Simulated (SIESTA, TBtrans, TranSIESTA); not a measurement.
# Transport through 3 Ge atoms in a Mo chain (relaxed at zero bias, lead layers held), part 5 of 6

Wanted: T(E) and the current-voltage curve of 3 Ge atoms in a Mo chain (relaxed at zero bias, lead layers held). The current runs along the third cell vector; the first and last atoms are layers of the leads.

SIESTA 5.4.2, TranSIESTA 5.4.2 and TBtrans 5.4.2; PBE, numerical atomic orbitals (SZP), PseudoDojo norm-conserving files converted to PSML; Green functions with half-infinite leads (the session's first sound run).

So far, transmission at the Fermi level: step 5 (transmission at zero bias) 2.00; step 9 (bias 0.5 V) 1.96; step 11 (bias 0.75 V) 1.90; step 12 (bias 1 V) 1.80; step 13 (bias 1.25 V) 1.68.

## 14. Transmission and current under bias, case first run, bias 1.5 V

Level of this step: PBE, numerical atomic orbitals (SZP), PseudoDojo norm-conserving files converted to PSML; open system by non-equilibrium Green functions (TBtrans).

The self-consistent run for this step, of the same form as before, is left out; it ended after 41 cycles with 0.26 electron out of balance. Its potential overshoots the leads' levels.

TBT.fdf

```
TS.Voltage 1.5 eV
%block TBT.k
  1 0 0 0.0
  0 1 0 0.0
  0 0 1 0.0
%endblock TBT.k
%block TBT.Contour.line
  from -2.0125 eV to 2.0125 eV
  delta 0.025 eV
  method mid-rule
%endblock TBT.Contour.line
TBT.T.Bulk true
TBT.DOS.Gf true
TBT.T.Eig 3
TBT.Elecs.Eta 0.0001 eV
TBT.DOS.A true
TBT.Current.Orb true
%include DEV.fdf
```

Launch:

```bash
> OMP_NUM_THREADS=1 mpirun -n 4 tbtrans TBT.fdf > main.tbt1.5.out
```

The log of the run:

```text
[set-up: chosen lines alone; mixer, timer, moment and ruler lines and repeats of a warning are left out throughout]
                           *  WELCOME TO TBtrans  *
reinit: Reading from file TBT.fdf
reinit: System Label: DEV
tbt: Number of transport k-points = 1
tbt: Electronic temperature (reference)             =  300.0000 K
tbt: Voltage                                        =    1.5000 Volts
tbt:           >> Electrodes <<
tbt: >> Left
tbt:   Chemical shift                               =    0.750000 eV
tbt:   Electronic temperature                       =  300.000000 K
[...]
tbt:   Electronic temperature                       =  300.000000 K
tbt:   Electrode self-energy imaginary Eta          =  0.1000E-03 eV
ts:              >> TBtrans contour <<
 Left principal cell is perfect!
 Right principal cell is perfect!
Region (7): [A]-device
  [ 5 -- 11 ]
  [ 1 -- 4 ]
  [ 5 -- 7 ]
  [ 12 -- 15 ]
  [ 9 -- 11 ]
Region (3): [TRI] device region
tbt: [memory] sum of electrode and sparse: 764.102 kB
tbt: Estimated file size of DEV.TBT.nc: 4.066 MB
[...]
Currents (ensure entire Fermi function window):
Left -> Right, V [V] / I [A]:  1.50000     V / 0.770741E-04 A
Left -> Right, V [V] / P [W]:  1.50000     V / -.451195E-04 W
```

It took 1.4 s on 4 MPI ranks of Arm Neoverse V1, shared host; peak memory 0.23 GiB.

One spin; bias 1.5 V. Table of transmission by energy, zero at the mean Fermi level:

```tsv
energy (eV)	transmission
-2.000	0.450
-1.850	0.742
-1.800	0.598
-1.600	0.0143
-1.400	0.0925
-1.200	0.819
-1.100	2.00
-1.000	1.26
-0.800	0.594
-0.600	0.521
-0.400	0.634
-0.200	0.952
0.000	1.56
0.200	2.14
0.250	2.16
0.400	1.95
0.600	1.69
0.800	1.36
1.000	0.886
1.200	0.674
1.400	0.621
1.600	0.751
1.800	0.935
2.000	0.981
```

The current is 154 μA for both spins, so I/V is 1.33 G0. TBtrans prints one spin, half of that. It rests on the potential of the step before, which overshoots the leads' levels, so it shares that doubt. By hand: Landauer's sum over the window from -0.75 to 0.75 eV: T at five even points is 0.551, 0.661, 1.56, 2.00, 1.49, Simpson's rule gives a mean of 1.32, and I ≈ 77.48 µS × 1.32 × 1.5 V = 153 μA, with sharp Fermi edges.

## 15. The I-V curve, case first run

This step: PBE, numerical atomic orbitals (SZP), PseudoDojo norm-conserving files converted to PSML; open system by non-equilibrium Green functions (SIESTA post-processed).

The currents of all voltages are gathered, beside the estimate that a fixed zero-bias T(E) would give.

Current through one cell, both spins against bias:

```tsv
bias (V)	self-consistent (μA)	from the zero-bias transmission (μA)
0.000	0	0
0.250	37.3	37.4
0.500	69.3	70.1
0.750	95.2	97.0
1.000	117	120
1.250	136	141
1.500	154	162
```

## 16. The open system under bias, case bias reversed, bias -0.25 V

This step: PBE, numerical atomic orbitals (SZP), PseudoDojo norm-conserving files converted to PSML; open system by non-equilibrium Green functions (TranSIESTA 5.4.2).

The bias is reversed, starting again from a zero-bias density: -0.25 V.

DEV.fdf

```
SystemLabel DEV
NumberOfAtoms 15
NumberOfSpecies 2
%block ChemicalSpeciesLabel
  1 42 Mo
  2 32 Ge
%endblock ChemicalSpeciesLabel
LatticeConstant 1.0 Ang
%block LatticeVectors
  9.000000 0.000000 0.000000
  0.000000 9.000000 0.000000
  0.000000 0.000000 34.023000
%endblock LatticeVectors
AtomicCoordinatesFormat Ang
%block AtomicCoordinatesAndAtomicSpecies
  4.500000 4.500000 1.125000 1
  4.500000 4.500000 3.375000 1
  4.500000 4.500000 5.625000 1
  4.500000 4.500000 7.875000 1
  4.500000 4.500000 10.345305 1
  4.500000 4.500000 12.333654 1
  4.500000 4.500000 14.793521 2
  4.500000 4.500000 17.011525 2
  4.500000 4.500000 19.229517 2
  4.500000 4.500000 21.689342 1
  4.500000 4.500000 23.677713 1
  4.500000 4.500000 26.148000 1
  4.500000 4.500000 28.398000 1
  4.500000 4.500000 30.648000 1
  4.500000 4.500000 32.898000 1
%endblock AtomicCoordinatesAndAtomicSpecies
XC.Functional GGA
XC.Authors PBE
PAO.BasisSize SZP
PAO.EnergyShift 0.01 Ry
PAO.SplitNorm 0.15
Mesh.Cutoff 300 Ry
ElectronicTemperature 300 K
Spin non-polarized
MaxSCFIterations 120
SCF.MustConverge true
SCF.DM.Tolerance 0.002
SCF.H.Tolerance 0.03 eV
TS.SCF.DM.Tolerance 0.0001
TS.SCF.H.Tolerance 3.675e-04 Ry
SCF.Mixer.Method Pulay
SCF.Mixer.Weight 0.1
SCF.Mixer.History 4
WriteMullikenPop 1
%block kgrid.MonkhorstPack
  1 0 0 0.0
  0 1 0 0.0
  0 0 5 0.0
%endblock kgrid.MonkhorstPack
%block TS.Elecs
  Left
  Right
%endblock TS.Elecs
%block TS.Elec.Left
  HS ELEC.TSHS
  DM-init bulk
  chemical-potential Left
  semi-inf-direction -A3
  electrode-position 1
  bulk true
  Eta 0.0001 eV
  Out-of-core true
  tbt.Out-of-core false
%endblock TS.Elec.Left
%block TS.Elec.Right
  HS ELEC.TSHS
  DM-init bulk
  chemical-potential Right
  semi-inf-direction +A3
  electrode-position end -1
  bulk true
  Eta 0.0001 eV
  Out-of-core true
  tbt.Out-of-core false
%endblock TS.Elec.Right
%block TS.ChemPots
  Left
  Right
%endblock TS.ChemPots
%block TS.ChemPot.Left
  mu V/2
  contour.eq
    begin
      C-Left
      T-Left
    end
%endblock TS.ChemPot.Left
%block TS.Contour.C-Left
  part circle
  from -80.0 eV + V/2 to -10 kT + V/2
  points 40
  method g-legendre
%endblock TS.Contour.C-Left
%block TS.Contour.T-Left
  part tail
  from prev to inf
  points 10
  method g-fermi
%endblock TS.Contour.T-Left
%block TS.ChemPot.Right
  mu -V/2
  contour.eq
    begin
      C-Right
      T-Right
    end
%endblock TS.ChemPot.Right
%block TS.Contour.C-Right
  part circle
  from -80.0 eV - V/2 to -10 kT - V/2
  points 40
  method g-legendre
%endblock TS.Contour.C-Right
%block TS.Contour.T-Right
  part tail
  from prev to inf
  points 10
  method g-fermi
%endblock TS.Contour.T-Right
TS.Elecs.Neglect.Principal true
TS.Contours.Eq.Pole 2.5 eV
%block TS.Contours.nEq
  neq
%endblock TS.Contours.nEq
%block TS.Contour.nEq.neq
  part line
  from -|V|/2 - 5 kT to |V|/2 + 5 kT
  delta 0.02 eV
  method mid-rule
%endblock TS.Contour.nEq.neq
SaveElectrostaticPotential true
DM.UseSaveDM true
SolutionMethod transiesta
TS.Voltage -0.25 eV
TS.SCF.dQ.Converge false
TS.Contours.nEq.Eta 0.005 eV
```

Launch:

```bash
> OMP_NUM_THREADS=1 mpirun -n 4 siesta DEV.fdf > reverse.scf-0.25.out
```

The log of the run:

```text
[...]
initatomlists: Number of atoms, orbitals, and projectors:     15   198   270
siesta: k-grid: Number of k-points = 3
ts: Voltage                                         =   -0.2500 Volts
Attempting to read DM, EDM from TSDE file... Succeeded...
InitMesh: MESH = 96 x 96 x 360 = 3317760
[...]
iscf     Eharris(eV)        E_KS(eV)     FreeEng(eV)     dDmax    Ef(eV) dHmax(eV)
[...]
ts-scf:   21   -36881.407915   -36881.434543   -36881.434543  0.000345 -4.017574  0.009029
ts-q:   100.685    55.163    -1.086    55.163    -1.041 -0.280E+00
[...]
ts-q:   100.684    55.163    -1.086    55.163    -1.041 -0.280E+00
ts-scf:   24   -36881.443562   -36881.449056   -36881.449056  0.000099 -4.017574  0.004742
[...]
SCF Convergence by DM+H criterion
max |DM_out - DM_in|         :     0.0000991738
max |H_out - H_in|      (eV) :     0.0047417807
     Q(TS) - Q(dev)          :    -0.2802522392
SCF cycle converged after 24 iterations
Total charge                  [Q]  :    209.71975
Excess charge                [dQ]  : -2.80252E-01
siesta:         Total =  -30129.870266
siesta:         Fermi =      -4.017574
dhscf: Vacuum level (max, mean) =    0.614291   -0.083154 eV
Job completed
```

Run time: 26 s. Hardware: 4 MPI ranks; peak memory 1.2 GiB.

Electrostatic, mean over the points within 1.5 Å of the atoms' projections. Potential energy less that at 0 V, bias -0.25 V against z:

z (Å), potential energy less that at 0 V, bias -0.25 V (eV) and a bar from the least value:
```
        0     -0.125 ###
        1     -0.123 ###
        2     -0.120 ####
        3     -0.118 ####
        4     -0.116 ####
        5     -0.115 ####
        6     -0.117 ####
        7     -0.125 ###
        8     -0.125 ###
        9     -0.159 
       10     -0.106 #####
       11     -0.055 ##########
       12     -0.089 #######
       13     -0.053 ##########
       14     -0.010 ##############
       15      0.016 #################
       16      0.015 #################
       17      0.003 ################
       18     -0.003 ###############
       19     -0.001 ###############
       20      0.008 ################
       21      0.041 ###################
       22      0.099 #########################
       23      0.071 ######################
       24      0.107 #########################
       25      0.154 ##############################
       26      0.124 ###########################
       27      0.126 ###########################
       28      0.119 ###########################
       29      0.117 ##########################
       30      0.118 ##########################
       31      0.119 ###########################
       32      0.121 ###########################
       33      0.123 ###########################
```

The open region is not held to a fixed charge; it ends 0.28 electron under neutrality, which is much: levels can be shifted.

## 17. Transmission and current under bias, case bias reversed, bias -0.25 V

This step: PBE, numerical atomic orbitals (SZP), PseudoDojo norm-conserving files converted to PSML; open system by non-equilibrium Green functions (TBtrans 5.4.2).

Changes to TBT.fdf since step 14:

```diff
@@ -1,2 +1,2 @@
-TS.Voltage 1.5 eV
+TS.Voltage -0.25 eV
 %block TBT.k
```

Launch:

```bash
> OMP_NUM_THREADS=1 mpirun -n 4 tbtrans TBT.fdf > reverse.tbt-0.25.out
```

The log of the run:

```text
[set-up: chosen lines alone; mixer, timer, moment and ruler lines and repeats of a warning are left out throughout]
                           *  WELCOME TO TBtrans  *
reinit: Reading from file TBT.fdf
reinit: System Label: DEV
tbt: Number of transport k-points = 1
tbt: Electronic temperature (reference)             =  300.0000 K
tbt: Voltage                                        =   -0.2500 Volts
tbt:           >> Electrodes <<
tbt: >> Left
tbt:   Chemical shift                               =   -0.125000 eV
tbt:   Electronic temperature                       =  300.000000 K
[...]
tbt:   Electronic temperature                       =  300.000000 K
tbt:   Electrode self-energy imaginary Eta          =  0.1000E-03 eV
ts:              >> TBtrans contour <<
 Left principal cell is perfect!
 Right principal cell is perfect!
Region (7): [A]-device
  [ 5 -- 11 ]
  [ 1 -- 4 ]
  [ 5 -- 7 ]
  [ 12 -- 15 ]
  [ 9 -- 11 ]
Region (3): [TRI] device region
tbt: [memory] sum of electrode and sparse: 764.102 kB
tbt: Estimated file size of DEV.TBT.nc: 4.066 MB
[...]
Currents (ensure entire Fermi function window):
Left -> Right, V [V] / I [A]: -.250000     V / -.186318E-04 A
Left -> Right, V [V] / P [W]: -.250000     V / -.248734E-05 W
```

It took 1.4 s on 4 MPI ranks; peak memory 0.23 GiB.

One spin; bias -0.25 V. The transmission by energy, zero at the mean Fermi level:

```tsv
energy (eV)	transmission
-2.000	0.0173
-1.900	0.0352
-1.800	0.0564
-1.700	0.0854
-1.600	0.118
-1.500	0.163
-1.400	0.298
-1.300	0.792
-1.200	2.06
-1.100	1.30
-1.000	0.757
-0.900	0.569
-0.800	0.505
-0.700	0.502
-0.600	0.543
-0.500	0.629
-0.400	0.771
-0.300	0.986
-0.200	1.29
-0.100	1.66
0.000	1.99
0.100	2.13
0.200	2.03
0.300	1.82
0.400	1.65
0.500	1.58
0.600	1.63
0.700	1.70
0.800	1.60
0.900	1.38
1.000	1.17
1.100	1.04
1.200	0.987
1.300	1.01
1.400	1.11
1.500	1.24
1.600	1.36
1.700	1.58
1.800	2.67
1.900	1.08
2.000	0.860
```

The current is -37.3 μA for both spins, so I/V is 1.92 G0. TBtrans prints one spin, half of that. By hand: Landauer's sum over the window from -0.125 to 0.125 eV: T at five even points is 1.57, 1.80, 1.99, 2.11, 2.12, Simpson's rule gives a mean of 1.94, and I ≈ 77.48 µS × 1.94 × -0.25 V = -37.6 μA, with sharp Fermi edges.

## 18. Transmission and current under bias, case bias reversed, bias -0.5 V

The self-consistent run for this step, of the same form as before, is left out; it ended after 23 cycles with 0.28 electron out of balance.

Changes to TBT.fdf since step 17:

```diff
@@ -1,2 +1,2 @@
-TS.Voltage -0.25 eV
+TS.Voltage -0.5 eV
 %block TBT.k
```

Launch:

```bash
> OMP_NUM_THREADS=1 mpirun -n 4 tbtrans TBT.fdf > reverse.tbt-0.5.out
```

The log of the run:

```text
[set-up: chosen lines alone; mixer, timer, moment and ruler lines and repeats of a warning are left out throughout]
                           *  WELCOME TO TBtrans  *
reinit: Reading from file TBT.fdf
reinit: System Label: DEV
tbt: Number of transport k-points = 1
tbt: Electronic temperature (reference)             =  300.0000 K
tbt: Voltage                                        =   -0.5000 Volts
tbt:           >> Electrodes <<
tbt: >> Left
tbt:   Chemical shift                               =   -0.250000 eV
tbt:   Electronic temperature                       =  300.000000 K
[...]
tbt:   Electronic temperature                       =  300.000000 K
tbt:   Electrode self-energy imaginary Eta          =  0.1000E-03 eV
ts:              >> TBtrans contour <<
 Left principal cell is perfect!
 Right principal cell is perfect!
Region (7): [A]-device
  [ 5 -- 11 ]
  [ 1 -- 4 ]
  [ 5 -- 7 ]
  [ 12 -- 15 ]
  [ 9 -- 11 ]
Region (3): [TRI] device region
tbt: [memory] sum of electrode and sparse: 764.102 kB
tbt: Estimated file size of DEV.TBT.nc: 4.066 MB
[...]
Currents (ensure entire Fermi function window):
Left -> Right, V [V] / I [A]: -.500000     V / -.346365E-04 A
Left -> Right, V [V] / P [W]: -.500000     V / -.954830E-05 W
```

The job ended after 1.4 s (4 MPI ranks; peak memory 0.24 GiB).

One spin; bias -0.5 V. The transmission by energy, zero at the mean Fermi level:

energy (eV), transmission and a bar:
```
   -2.000       0.00 
   -1.800       0.05 #
   -1.600       0.09 #
   -1.400       0.25 ###
   -1.200       1.96 ############################
   -1.175       2.07 #############################
   -1.000       0.81 ###########
   -0.800       0.52 #######
   -0.600       0.54 ########
   -0.400       0.76 ###########
   -0.200       1.25 ##################
    0.000       1.96 ############################
    0.125       2.13 ##############################
    0.200       2.06 #############################
    0.400       1.68 ########################
    0.600       1.64 #######################
    0.800       1.58 ######################
    1.000       1.14 ################
    1.200       0.96 #############
    1.400       1.06 ###############
    1.600       1.31 ##################
    1.800       2.09 #############################
    2.000       0.86 ############
```

The current is -69.3 μA for both spins, so I/V is 1.79 G0. TBtrans prints one spin, half of that.

## 19. The open system under bias, case bias reversed, bias -0.75 V

This step: PBE, numerical atomic orbitals (SZP), PseudoDojo norm-conserving files converted to PSML; open system by non-equilibrium Green functions (TranSIESTA 5.4.2).

The bias moves on to -0.75 V from the last converged density.

Changes to DEV.fdf since step 16:

```diff
@@ -138,3 +138,3 @@
 SolutionMethod transiesta
-TS.Voltage -0.25 eV
+TS.Voltage -0.75 eV
 TS.SCF.dQ.Converge false
```

Launch:

```bash
> OMP_NUM_THREADS=1 mpirun -n 4 siesta DEV.fdf > reverse.scf-0.75.out
```

The log of the run:

```text
[...]
initatomlists: Number of atoms, orbitals, and projectors:     15   198   270
siesta: k-grid: Number of k-points = 3
ts: Voltage                                         =   -0.7500 Volts
Attempting to read DM, EDM from TSDE file... Succeeded...
InitMesh: MESH = 96 x 96 x 360 = 3317760
[...]
iscf     Eharris(eV)        E_KS(eV)     FreeEng(eV)     dDmax    Ef(eV) dHmax(eV)
[...]
ts-scf:   27   -36881.423815   -36881.387326   -36881.387326  0.000894 -4.017574  0.008628
ts-q:   100.689    55.163    -1.126    55.163    -1.002 -0.276E+00
[...]
ts-q:   100.689    55.163    -1.126    55.163    -1.002 -0.276E+00
ts-scf:   30   -36881.373525   -36881.376867   -36881.376867  0.000039 -4.017574  0.004730
[...]
SCF Convergence by DM+H criterion
max |DM_out - DM_in|         :     0.0000394179
max |H_out - H_in|      (eV) :     0.0047296122
     Q(TS) - Q(dev)          :    -0.2764450381
SCF cycle converged after 30 iterations
Total charge                  [Q]  :    209.72355
Excess charge                [dQ]  : -2.76445E-01
siesta:         Total =  -30129.798078
siesta:         Fermi =      -4.017574
dhscf: Vacuum level (max, mean) =    0.653383   -0.061863 eV
Job completed
```

Run time: 31 s. Hardware: 4 MPI ranks; peak memory 1.2 GiB.

Electrostatic, mean over the points within 1.5 Å of the atoms' projections. The potential energy less that at 0 V, bias -0.75 V by z:

```tsv
z (Å)	potential energy less that at 0 V, bias -0.75 V (eV)
0	-0.375
1	-0.368
2	-0.361
3	-0.354
4	-0.349
5	-0.346
6	-0.350
7	-0.372
8	-0.387
9	-0.491
10	-0.321
11	-0.141
12	-0.255
13	-0.172
14	-0.0119
15	0.0948
16	0.0655
17	0.0256
18	0.0115
19	0.0203
20	0.00922
21	0.113
22	0.321
23	0.254
24	0.317
25	0.433
26	0.362
27	0.370
28	0.355
29	0.352
30	0.354
31	0.358
32	0.364
33	0.370
```

The open region is not held to a fixed charge; it ends 0.28 electron under neutrality, which is much: levels can be shifted. The potential overshoots the leads' levels inside the junction.

(Continued in part 6 of 6.)

[Logs are printed without paths, hosts, clocks, repeated set-up lines and the standing remarks that a program may print on its own settings, such as how far it seeks lower states.]

[Hosts, paths, dates, database ids (printed as entryN), source tags and the programs' standing remarks are cut or masked in the printed files.]

[The hand estimate by Mott's formula is printed only where it lies within 25 % of the full integral.]
